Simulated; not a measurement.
## CdO monolayer: modes against uniaxial strain along a, the zigzag direction, with the width clamped

Wanted: the shifts of the zone-centre modes of CdO monolayer with strain.

Program: an electronic-structure code. Level of theory: DFT LDA, scalar-relativistic, plane waves, PAW; PAW set soft_1. Results are calculated unless marked as measured.

### Step 1. The structure

The cell holds 2 atoms: 1 Cd and 1 O. Its edges and angles: a = 3.660 Å, b = 3.660 Å, c = 23.800 Å, α = 90.0°, β = 90.0°, γ = 120.0°. Vacuum lies along c. The height across the vacuum is the one that the program set for its solve, not the one typed.

Structure file:

```cif
data_structure
_symmetry_space_group_name_H-M 'P 1'
_symmetry_Int_Tables_number 1
_cell_length_a 3.6600
_cell_length_b 3.6600
_cell_length_c 23.8000
_cell_angle_alpha 90.000
_cell_angle_beta 90.000
_cell_angle_gamma 120.000
_cell_volume 276.10
loop_
_atom_site_label
_atom_site_type_symbol
_atom_site_fract_x
_atom_site_fract_y
_atom_site_fract_z
_atom_site_occupancy
Cd1 Cd 0.33333 0.66667 0.42017 1
O2 O 0.66667 0.33333 0.42017 1
```

### Step 2. Bringing the structure to rest

Harmonic phonons are second derivatives at a point where the forces vanish, and they are wanted at zero stress, so atoms and cell are relaxed first. The program lengthens the typed cell of 20.0 Å along the normal to 23.8 Å, as its cut-off of the electrostatics needs, and moves no atom.

Input file input.yaml:

```yaml
crystal:
  lattice:
    - [3.66, 0.0, 0.0]
    - [-1.83, 3.16965, 0.0]
    - [0.0, 0.0, 20.0]
  atoms:
    - { symbol: Cd, position: [0.333333, 0.666667, 0.5] }
    - { symbol: O, position: [0.666667, 0.333333, 0.5] }
  periodic: [true, true, false]
kpoints:
  mp_grid: { grid: [9, 9, 1] }
hamiltonian:
  xc: lda
  pseudopotentials: { kind: paw, paw: { folder: soft_1 }, xc_functional: pbe }
scf:
  occupations: { method: gaussian, width: 0.02 }
output:
  forces: true
  stress: true
  eigenvalues: true
  write_density: true
  write_potential: true
  elf: true
  volumetric_format: npy
relax:
  adjacent_minimum: "off"
  f_tol: 0.005
  max_steps: 80
  cell: { stress_2d_tol: 0.02 }
```

Launch:

```
$ dft run input.yaml --threads 4 --pin off --max-ram 16384MiB --backend cpu --events-out ev --progress --plain --runs-dir out
```

Numbers of over 12 decimals in the logs are rounded to 6 here.

What it wrote:

```text
Warning: crystal.periodic: the lattice vector that does not repeat stood 0.000° off the slab's normal, 20.000 Å along it as the deck builds it. The run solves the slab on a vector along the normal, 23.800 Å long, with every atom where it was (on the deck's vector they left 20.00 Å outside them, and the widest stretch free of ions among them is 0.00 Å). A fractional position that the run reports is one of the run's ce [...]
Warning: the atoms were moved onto the symmetric positions of the space group found under crystal.symmetry.tolerance 1.0e-5 (fractional; no operation is sought that the atoms, as they stand in a round, miss by more than twice it, and no atom is moved by as much as it), and the run uses the moved positions. Before a round's move an operation carried an atom to 3.66e-6 Å from where it should land, the largest such dist [...]
crystal.periodic: the lattice vector that does not repeat stood 0.000° off the slab's normal, 20.000 Å along it as the deck builds it. The run solves the slab on a vector along the normal, 23.800 Å long, with every atom where it was (on the deck's vector they left 20.00 Å outside them, and the widest stretch free of ions among them is 0.00 Å). A fractional position that the run reports is one of the run's cell, which [...]
Engine: dft, aarch64-unknown-linux-gnu
Pseudopotentials: kind: paw
Pseudopotential: Cd, paw, valence charge 20, recommended cutoff 420 eV (normal), soft_1/Cd.paw
Pseudopotential: O, paw, valence charge 6, recommended cutoff 420 eV (normal), soft_1/O.paw
Functional definition: SPW92
  exchange = slater_x
  correlation = pw_c
Crystal: 2 atoms, lattice volume = 276.102 Å³
Basis set: ecut = 420 eV, 5347 PW (Γ)
Bands: 17, of which v1, the nominal top of the filled ones, is band 13 counted from 1 (12 counted from 0)
Symmetry: 12 space group operations
Space group: P-6m2 (ITA 187), of the structure as read, at distance tolerance 6.5e-5 Å
k-points: 12 of 81 (time reversal used)
Non-local potential: Cd, projectors of the file, l = 0: 3, l = 1: 2, l = 2: 2, l = 3: 1
Non-local potential: O, projectors of the file, l = 0: 2, l = 1: 2, l = 2: 1
PAW form: soft (Blöchl's): semilocal exchange-correlation on the pseudo side does not see the compensation charge
PAW frozen core: Cd, regenerated for the run's functional, and the local potential with it (the file was generated under x = pbe(κ = 0.804, μ = 0.219515), c = pbe(β = 0.066725))
PAW frozen core: O, regenerated for the run's functional, and the local potential with it (the file was generated under x = pbe(κ = 0.804, μ = 0.219515), c = pbe(β = 0.066725))
PAW one-centre angular grid: Cd, 590 points (default); XC on 64 Gauss nodes
PAW one-centre angular grid: O, 110 points (default); XC on 64 Gauss nodes
Initial density: superposition of atomic densities (neutral atoms: chi_scale 0, normalization atom)
Initial wavefunctions: pseudopotential atomic-orbital guess
Functional: x = slater, c = lda
SCF iter   1: F=—  HF=-8674.068551 eV  |F-HF|=—  |Δ(HF+E_count)|=         —  Δρ=4.94e-2  dr2=8.59e0  ethr=3.10e-3  ⟨swp⟩=8.9  Hψ=1369  notcnv=0
preconditioner: auto → none  [insulator: Δε(μ)=2.604 eV  Ē_g=12.769 eV  σ=0.020 eV  W_gap=1.00  n_scr=12 (ndim 8)  ℏωp=9.5 eV  f_vac=0.816  D(μ)=0.00/eV (n_scr^D=0)  ε∞_Penn≈1.6]
SCF iter   2: F=—  HF=-8673.736849 eV  |F-HF|=—  |Δ(HF+E_count)|=   3.32e-1  Δρ=6.45e-2  dr2=9.68e0  ethr=3.10e-3  ⟨swp⟩=4.3  Hψ=592  notcnv=0  defer=1
preconditioner: auto → LDOS  [metal: Δε(μ)=0.001 eV  Ē_g=11.524 eV  σ=0.020 eV  W_gap=0.02  n_scr=12 (ndim 8)  ℏωp=9.5 eV  f_vac=0.831  D(μ)=1.39/eV (n_scr^D=6)  β→1.0]
SCF iter   3: F=—  HF=-8671.837689 eV  |F-HF|=—  |Δ(HF+E_count)|=    1.90e0  Δρ=5.71e-3  dr2=9.43e-2  ethr=3.10e-3  ⟨swp⟩=3.8  Hψ=557  notcnv=0
SCF iter   4: F=—  HF=-8671.831521 eV  |F-HF|=—  |Δ(HF+E_count)|=   6.17e-3  Δρ=5.01e-3  dr2=1.24e-1  ethr=3.63e-4  ⟨swp⟩=3.2  Hψ=513  notcnv=0
SCF iter   5: F=—  HF=-8671.808099 eV  |F-HF|=—  |Δ(HF+E_count)|=   2.34e-2  Δρ=2.60e-3  dr2=3.22e-2  ethr=3.63e-4  ⟨swp⟩=2.8  Hψ=276  notcnv=0
SCF iter   6: F=—  HF=-8671.802290 eV  |F-HF|=—  |Δ(HF+E_count)|=   5.81e-3  Δρ=5.21e-4  dr2=1.54e-3  ethr=1.24e-4  ⟨swp⟩=3.3  Hψ=331  notcnv=0
SCF iter   7: F=—  HF=-8671.802080 eV  |F-HF|=—  |Δ(HF+E_count)|=   2.10e-4  Δρ=1.19e-4  dr2=4.13e-5  ethr=5.93e-6  ⟨swp⟩=2.4  Hψ=446  notcnv=0
SCF iter   8: F=—  HF=-8671.802096 eV  |F-HF|=—  |Δ(HF+E_count)|=   1.60e-5  Δρ=5.83e-5  dr2=5.37e-6  ethr=1.59e-7  ⟨swp⟩=3.4  Hψ=448  notcnv=0
SCF iter   9: F=—  HF=-8671.802094 eV  |F-HF|=—  |Δ(HF+E_count)|=   1.27e-6  Δρ=2.78e-5  dr2=2.96e-6  ethr=2.07e-8  ⟨swp⟩=2.5  Hψ=340  notcnv=0
SCF iter  10: F=—  HF=-8671.802094 eV  |F-HF|=—  |Δ(HF+E_count)|=   5.17e-7  Δρ=5.35e-6  dr2=1.08e-7  ethr=3.85e-10  ⟨swp⟩=13.5  Hψ=1989  notcnv=0
SCF iter  11: F=-8671.802094 eV  HF=-8671.802094 eV  |F-HF|=1.66e-9  |Δ(HF+E_count)|=   2.00e-8  Δρ=8.14e-7  dr2=1.91e-9  ethr=3.85e-10  ⟨swp⟩=11.3  Hψ=1419  notcnv=0
SCF 1 converged in 11 iterations: F = -8671.802094 eV  dr2 = 1.91e-9
  greatest PAW one-centre occupation: 1.001 electrons in one spin orbital (limit 2), on the Cd atom at site 0 (counted from 0), in its partial waves of l = 0
relax step   1: F+E_penalty+E_count = -8671.80209378 eV  Δ(F+E_penalty+E_count) = +0.000e0 eV  max|allowed force component| = 1.434e-16 eV/Å  Δτ_max = 0.0000 Å  P = -2.828 N/m  Ω = 276.102 Å³  fix = [c, alpha, beta]  reactions: c -0.000 N/m  (11 SCF iters, dr2 threshold 1.00e-7 eV, accepted)
Crystal: 2 atoms, lattice volume = 267.348 Å³
Basis set: ecut = 420 eV, 5143 PW (Γ)
Initial density: handed on by an earlier stage of this run
Initial wavefunctions: those handed on with the density
iter 1 solved again at ethr=6.16e-5 eV; its pass at ethr=3.10e-3 eV (dr2=1.60e-2 eV) is discarded
SCF iter   1: F=—  HF=-8671.852176 eV  |F-HF|=—  |Δ(HF+E_count)|=         —  Δρ=2.44e-3  dr2=1.58e-2  ethr=6.16e-5  ⟨swp⟩=2.1  Hψ=1388  notcnv=0
preconditioner: auto → none  [insulator: Δε(μ)=0.796 eV  Ē_g=12.035 eV  σ=0.020 eV  W_gap=1.00  n_scr=14 (ndim 8)  ℏωp=9.6 eV  f_vac=0.831  D(μ)=0.00/eV (n_scr^D=0)  ε∞_Penn≈1.6]
SCF iter   2: F=—  HF=-8671.852804 eV  |F-HF|=—  |Δ(HF+E_count)|=   6.28e-4  Δρ=2.82e-3  dr2=1.87e-2  ethr=6.09e-5  ⟨swp⟩=2.9  Hψ=383  notcnv=0
SCF iter   3: F=—  HF=-8671.848890 eV  |F-HF|=—  |Δ(HF+E_count)|=   3.91e-3  Δρ=2.87e-4  dr2=1.04e-4  ethr=6.09e-5  ⟨swp⟩=2.8  Hψ=388  notcnv=0
SCF iter   4: F=—  HF=-8671.848876 eV  |F-HF|=—  |Δ(HF+E_count)|=   1.38e-5  Δρ=8.09e-5  dr2=1.28e-5  ethr=4.01e-7  ⟨swp⟩=3.2  Hψ=429  notcnv=0
[...]
Basis set: ecut = 420 eV, 5089 PW (Γ)
iter 1 solved again at ethr=1.75e-5 eV; its pass at ethr=3.10e-3 eV (dr2=4.54e-3 eV) is discarded
SCF iter   1: F=—  HF=-8671.856291 eV  |F-HF|=—  |Δ(HF+E_count)|=         —  Δρ=1.35e-3  dr2=4.78e-3  ethr=1.75e-5  ⟨swp⟩=2.0  Hψ=1376  notcnv=0
preconditioner: auto → none  [insulator: Δε(μ)=0.738 eV  Ē_g=12.076 eV  σ=0.020 eV  W_gap=1.00  n_scr=14 (ndim 8)  ℏωp=9.7 eV  f_vac=0.832  D(μ)=0.00/eV (n_scr^D=0)  ε∞_Penn≈1.6]
SCF iter   2: F=—  HF=-8671.856419 eV  |F-HF|=—  |Δ(HF+E_count)|=   1.28e-4  Δρ=1.52e-3  dr2=5.33e-3  ethr=1.75e-5  ⟨swp⟩=2.5  Hψ=371  notcnv=0
SCF iter   3: F=—  HF=-8671.855281 eV  |F-HF|=—  |Δ(HF+E_count)|=   1.14e-3  Δρ=1.34e-4  dr2=2.24e-5  ethr=1.75e-5  ⟨swp⟩=2.4  Hψ=335  notcnv=0
SCF iter   4: F=—  HF=-8671.855271 eV  |F-HF|=—  |Δ(HF+E_count)|=   9.85e-6  Δρ=5.48e-5  dr2=5.31e-6  ethr=8.63e-8  ⟨swp⟩=3.6  Hψ=437  notcnv=0
SCF iter   5: F=—  HF=-8671.855270 eV  |F-HF|=—  |Δ(HF+E_count)|=   1.30e-6  Δρ=1.27e-5  dr2=2.30e-7  ethr=2.04e-8  ⟨swp⟩=2.6  Hψ=325  notcnv=0
SCF iter   6: F=-8671.855270 eV  HF=-8671.855270 eV  |F-HF|=6.11e-9  |Δ(HF+E_count)|=   5.49e-8  Δρ=2.03e-6  dr2=8.08e-9  ethr=7.69e-10  ⟨swp⟩=14.3  Hψ=1744  notcnv=0
SCF 3 converged in 6 iterations: F = -8671.855270 eV  dr2 = 8.08e-9
relax step   3: F+E_penalty+E_count = -8671.85527007 eV  Δ(F+E_penalty+E_count) = -6.398e-3 eV  max|allowed force component| = 1.743e-16 eV/Å  Δτ_max = 0.0000 Å  P = +0.140 N/m  Ω = 262.771 Å³  energy of the carried Pulay correction = +3.255e-3 eV  fix = [c, alpha, beta]  reactions: c +0.000 N/m  (6 SCF iters, dr2 threshold 2.00e-7 eV, accepted)
[...]
relax step   4: F+E_penalty+E_count = -8671.85523814 eV  Δ(F+E_penalty+E_count) = +3.193e-5 eV  max|allowed force component| = 1.708e-16 eV/Å  Δτ_max = 0.0000 Å  P = +0.004 N/m  Ω = 263.290 Å³  energy of the carried Pulay correction = +3.125e-3 eV  fix = [c, alpha, beta]  reactions: c +0.000 N/m  (5 SCF iters, dr2 threshold 4.87e-8 eV, accepted)
[...]
relax step   5: F+E_penalty+E_count = -8671.85292166 eV  Δ(F+E_penalty+E_count) = +2.316e-3 eV  max|allowed force component| = 1.709e-16 eV/Å  Δτ_max = 0.0000 Å  P = -0.040 N/m  Ω = 263.290 Å³  fix = [c, alpha, beta]  reactions: c -0.000 N/m  stress off target by 3.99e-2 N/m on what of the cell is left free  SCF on the basis re-selected at this cell (its energy is not comparable with the rows above)  (7 SCF iters)
[...]
relax step   6: F+E_penalty+E_count = -8671.85296529 eV  Δ(F+E_penalty+E_count) = -4.362e-5 eV  max|allowed force component| = 1.706e-16 eV/Å  Δτ_max = 0.0000 Å  P = -0.001 N/m  Ω = 263.142 Å³  energy of the carried Pulay correction = +3.559e-5 eV  fix = [c, alpha, beta]  reactions: c -0.000 N/m  (5 SCF iters, dr2 threshold 3.98e-9 eV, accepted)
iter 1 solved again at ethr=1.26e-6 eV; its pass at ethr=3.10e-3 eV (dr2=3.27e-4 eV) is discarded
SCF iter   1: F=—  HF=-8671.852921 eV  |F-HF|=—  |Δ(HF+E_count)|=         —  Δρ=1.01e-6  dr2=8.21e-10  ethr=1.26e-6  ⟨swp⟩=4.7  Hψ=2131  notcnv=0
eigensolver tolerance schedule: the retry pair's looser diagonalisation over-reported the residual by 397921.33 of it (diagonalisation noise at an unbounded share of the residual, at the tolerance the schedule requests for it); recorded, not acted on — ethr = c·dr2/N_el stays at c = 1.0e-1
preconditioner: auto → none  [insulator: Δε(μ)=0.693 eV  Ē_g=12.040 eV  σ=0.020 eV  W_gap=1.00  n_scr=14 (ndim 8)  ℏωp=9.7 eV  f_vac=0.833  D(μ)=0.00/eV (n_scr^D=0)  ε∞_Penn≈1.7]
SCF iter   2: F=—  HF=-8671.852952 eV  |F-HF|=—  |Δ(HF+E_count)|=   3.03e-5  Δρ=5.14e-7  dr2=2.65e-10  ethr=3.16e-12  ⟨swp⟩=6.0  Hψ=785  notcnv=0
SCF iter   3: F=—  HF=-8671.852952 eV  |F-HF|=—  |Δ(HF+E_count)|=  4.73e-11  Δρ=2.90e-7  dr2=5.54e-11  ethr=1.02e-12  ⟨swp⟩=2.2  Hψ=336  notcnv=0
SCF iter   4: F=—  HF=-8671.852952 eV  |F-HF|=—  |Δ(HF+E_count)|=  1.09e-11  Δρ=1.52e-7  dr2=4.26e-11  ethr=1.00e-12  ⟨swp⟩=2.2  Hψ=253  notcnv=0
SCF iter   5: F=—  HF=-8671.852952 eV  |F-HF|=—  |Δ(HF+E_count)|=  7.28e-12  Δρ=6.93e-8  dr2=5.79e-12  ethr=1.00e-12  ⟨swp⟩=1.8  Hψ=232  notcnv=0
SCF iter   6: F=-8671.852952 eV  HF=-8671.852952 eV  |F-HF|=7.28e-12  |Δ(HF+E_count)|=  1.09e-11  Δρ=1.11e-8  dr2=1.32e-13  ethr=1.00e-12  ⟨swp⟩=9.4  Hψ=1197  notcnv=0
SCF 7 converged in 6 iterations: F = -8671.852952 eV  dr2 = 1.32e-13
relax step   7: F+E_penalty+E_count = -8671.85295156 eV  Δ(F+E_penalty+E_count) = +1.373e-5 eV  max|allowed force component| = 1.706e-16 eV/Å  Δτ_max = 0.0000 Å  P = -0.002 N/m  Ω = 263.142 Å³  fix = [c, alpha, beta]  reactions: c -0.000 N/m  stress off target by 1.80e-3 N/m on what of the cell is left free  SCF on the basis re-selected at this cell (its energy is not comparable with the rows above)  (6 SCF iters)
basis re-selected at this cell: Δ(F+E_penalty+E_count) = +1.373e-5 eV, ΔP = -0.000 N/m vs the last step (what re-selecting the basis moved, of the pressure what is left beyond the Pulay correction that the steps carried, after the strain that the cell walked since its last selection, with what the two solves' SCF thresholds leave and, on support functions, any second-order correction that the steps lacked; it is no m [...]
WARN: The output density's exchange-correlation potential varies sharply where the density is thin. Do not read a vacuum level from v_tot or v_xc, or from such a field of the output density. On a cell that repeats whose density bears no net charge and no dipole along the vacuum's axis use v_es (v_loc + v_h of the components); under efield.dipole_correction with no amplitude use v_es + v_field, which holds any externa [...]
SCF converged after 6 iterations
Free energy (F): -8671.852952 eV
Harris-Foulkes:  -8671.852952 eV  (|F-HF|=7.28e-12)
Internal energy: -8671.852952 eV  (E = F + TS)
E sigma→0 (E₀):  -8671.852952 eV
Fermi energy:    -4.878329 eV
--- Per-component energies (eV) ---
  E_band       = -818.810982
  E_kinetic    = 607.075975
  E_local      = -33544.342393  (includes V_loc(G=0)·N_el)
  E_nonlocal   = 183.127370
  E_hartree    = 16411.440209
  E_xc         = -224.530095
  E_vxc        = -284.630018  (∫ρ·V_xc dr)
  E_paw        = -4115.006563  (= ΣΔE_a)
  E_vpaw       = -602.923471  (= ΣTr[D̂ρ^β])
  E_aug_tail   = 0.001159  (compensation charges beyond the density's cutoff)
  E_ewald      = 12009.517895
  E_core_change = 0.863491  (= ΣΔE_core)
  E_smearing   = -0.000000  (= −TS)
  E_closure    = 0.000000  (closes the sum)
  Σ components = -8671.852952   (vs F -8671.852952, Δ=0.00e0)
--- Forces (eV/Å), atoms counted from 1 ---
  atom   1  Cd     0.00000000    -0.00000000     0.00000000
  atom   2  O      0.00000000     0.00000000    -0.00000000
  max |Σ_I F_I| component: 3.26e-16 eV/Å
--- 2D stress c σ (N/m, compression-positive) ---
       -0.001802      -0.000000       0.000000
        0.000000      -0.001802      -0.000000
        0.000000      -0.000000      -0.000000
  P = ½ c Tr σ = -0.0018 N/m
--- Band table (eV; the first three rows and the last of 12) ---
  k-point 0: bands = [... 9 lower, -11.6501, -7.4456, -5.2250, -5.2250, -4.5321, -1.1387 (-1.1389°), -0.0479, 0.3839]
  k-point 1: bands = [... 9 lower, -11.6241, -7.2903, -5.9472, -5.4357, -3.8444, -1.0356 (-1.0357°), 0.1557, 0.5630]
  k-point 2: bands = [... 9 lower, -11.5628, -7.0369, -6.9023, -5.9702, -2.8152, -0.7376 (-0.7376°), 0.7587, 1.1043]
  k-point 11: bands = [... 9 lower, -10.9442, -8.8396, -8.5825, -5.9819, 0.7974, 0.8377, 2.2874, 3.2332]
  ° read free of the cell's end (the report's vacuum.weakly_bound_levels)
--- Relaxed structure (5 steps of the walk, 5 accepted, 2 SCFs on fresh bases) ---
  F+E_penalty+E_count = -8671.85295156 eV   max|allowed force component| = 1.706e-16 eV/Å   (the final SCF, on the basis selected at the relaxed cell)
  cell:  # Å, volume = 263.1421 Å³
    - [3.573069, 0.0, 0]
    - [-1.786534, 3.094368, 0]
    - [0, 0, 23.8]
  atoms:
    - { symbol: Cd, position: [0.333333, 0.666667, 0.420168] }
    - { symbol: O, position: [0.666667, 0.333333, 0.420168] }
```

Wall time 12 s (4 threads of Arm Neoverse V1, shared host); peak memory 0.49 GiB; 44 s of CPU time.

The steps of the relaxation:

| step | energy less that of the first step (eV) | largest force component (eV/Å) | volume (Å³) |
| --- | --- | --- | --- |
| 1 | 0.0000 | 0.0000 | 276.10 |
| 2 | -0.0468 | 0.0000 | 267.35 |
| 3 | -0.0532 | 0.0000 | 262.77 |
| 4 | -0.0531 | 0.0000 | 263.29 |
| 5* | -0.0508 | 0.0000 | 263.29 |
| 6 | -0.0509 | 0.0000 | 263.14 |
| 7* | -0.0509 | 0.0000 | 263.14 |

Relaxation steps marked * repeat the geometry before them on a plane-wave basis chosen anew for their cell, so energy and pressure can jump there.

The run keeps the 12 symmetry operations that it works with, so distortions that break them were not tested.

| cell as run | before | after | change |
| --- | --- | --- | --- |
| a (Å) | 3.660 | 3.573 | -2.4 % |
| b (Å) | 3.660 | 3.573 | -2.4 % |

Final coordinates:

```xyz
2
Lattice="3.5731 0.0000 0.0000 -1.7865 3.0944 0.0000 0.0000 0.0000 23.8000" Properties=species:S:1:pos:R:3
Cd    0.0000    2.0629   10.0000
O     1.7865    1.0315   10.0000
```

This step gave:

```
gap on the k-mesh : 0.6929 eV
area per atom     : 5.528 Å²
```

Electrostatic potential energy in the ab plane at fractional z = 0.420, with atoms of Cd and O within 0.2 Å of it. With pseudopotentials it is smooth inside the atoms' cores, unlike the true potential.

Ten even steps from '_' (-44 eV) to '@' (-1 eV), each cell a mean:
```
@@@@@@%%**++====++##%%@@@@@@
@@@@%%**==------==**%%@@@@@@
@@%%**==::::::--==**%%@@@@@@
@@**==::..__..--==##@@@@@@@@
%%++--..____..--++%%@@@@@@@@
##==--......--==##%%%%%%%%@@
**==--::::--==**##++----++%%
##++==--==++####--____..==%%
%%**++++**%%%%==______..++%%
@@%%%%%%@@@@%%::______::##@@
@@@@@@@@@@@@##..____::##@@@@
@@@@@@@@@@@@%%==--==##@@@@@@
@@@@@@@@@@@@%%####%%@@@@@@@@
@@@@@@@@@@%%######%%@@@@@@@@
```
Columns run along a (3.6 Å; values clipped at the 3rd and 97th percentile), rows up along b (3.6 Å). Atoms in or near the plane, at fractional coordinates: Cd at (0.33, 0.67), O at (0.67, 0.33).

ELF in the ab plane at fractional z = 0.420, with atoms of Cd and O within 0.2 Å of it. It is the smooth field of the valence electrons, not physical close to the nuclei.

Values, 14 rows by 14 columns, each cell a mean:
```
0.03 0.06 0.11 0.16 0.20 0.22 0.24 0.24 0.22 0.19 0.15 0.10 0.05 0.03
0.07 0.11 0.18 0.26 0.33 0.39 0.42 0.36 0.31 0.25 0.17 0.10 0.06 0.05
0.11 0.16 0.26 0.36 0.51 0.66 0.66 0.46 0.34 0.25 0.15 0.11 0.10 0.10
0.14 0.21 0.33 0.53 0.82 0.92 0.80 0.47 0.32 0.20 0.16 0.21 0.24 0.20
0.16 0.25 0.41 0.73 0.94 0.92 0.70 0.37 0.23 0.19 0.35 0.49 0.48 0.31
0.17 0.27 0.46 0.73 0.84 0.71 0.47 0.25 0.22 0.43 0.65 0.71 0.66 0.40
0.17 0.27 0.41 0.54 0.55 0.42 0.27 0.21 0.48 0.73 0.77 0.78 0.75 0.47
0.16 0.24 0.33 0.36 0.32 0.23 0.20 0.54 0.76 0.69 0.61 0.73 0.77 0.47
0.15 0.21 0.27 0.26 0.20 0.20 0.44 0.76 0.67 0.42 0.45 0.72 0.75 0.43
0.14 0.16 0.19 0.17 0.17 0.36 0.67 0.75 0.56 0.39 0.57 0.76 0.67 0.34
0.11 0.12 0.12 0.13 0.25 0.52 0.74 0.76 0.68 0.67 0.75 0.71 0.50 0.23
0.07 0.06 0.07 0.13 0.30 0.53 0.70 0.77 0.78 0.76 0.68 0.50 0.28 0.12
0.03 0.04 0.06 0.12 0.24 0.37 0.48 0.55 0.55 0.49 0.38 0.24 0.13 0.06
0.02 0.03 0.07 0.11 0.15 0.18 0.20 0.21 0.20 0.19 0.16 0.12 0.07 0.03
```
Columns run along a (3.6 Å), rows up along b (3.6 Å). Atoms in or near the plane, at fractional coordinates: Cd at (0.33, 0.67), O at (0.67, 0.33).

Valence density in the ab plane at fractional z = 0.420, with atoms of Cd and O within 0.2 Å of it. It is the smooth field of the valence electrons, not physical close to the nuclei.

Ten even steps from '0' (0 e/Å³) to '9' (23 e/Å³), each cell a mean:
```
00000000000000
00001121000000
00013552100000
00137972000000
00269951000000
00267630000000
00233200000000
00110000012100
00000000132100
00000001232100
00000001111000
00000000000000
00000000000000
00000000000000
```
Columns run along a (3.6 Å), rows up along b (3.6 Å). Atoms in or near the plane, at fractional coordinates: Cd at (0.33, 0.67), O at (0.67, 0.33).

[end of part 1 of 3]

[Logs are printed without paths, hosts, clocks, repeated set-up lines and the standing remarks that a program may print on its own settings, such as how far it seeks lower states.]

[Hosts, paths, dates, database ids (printed as entryN), source tags and the programs' standing remarks are cut or masked in the printed files.]
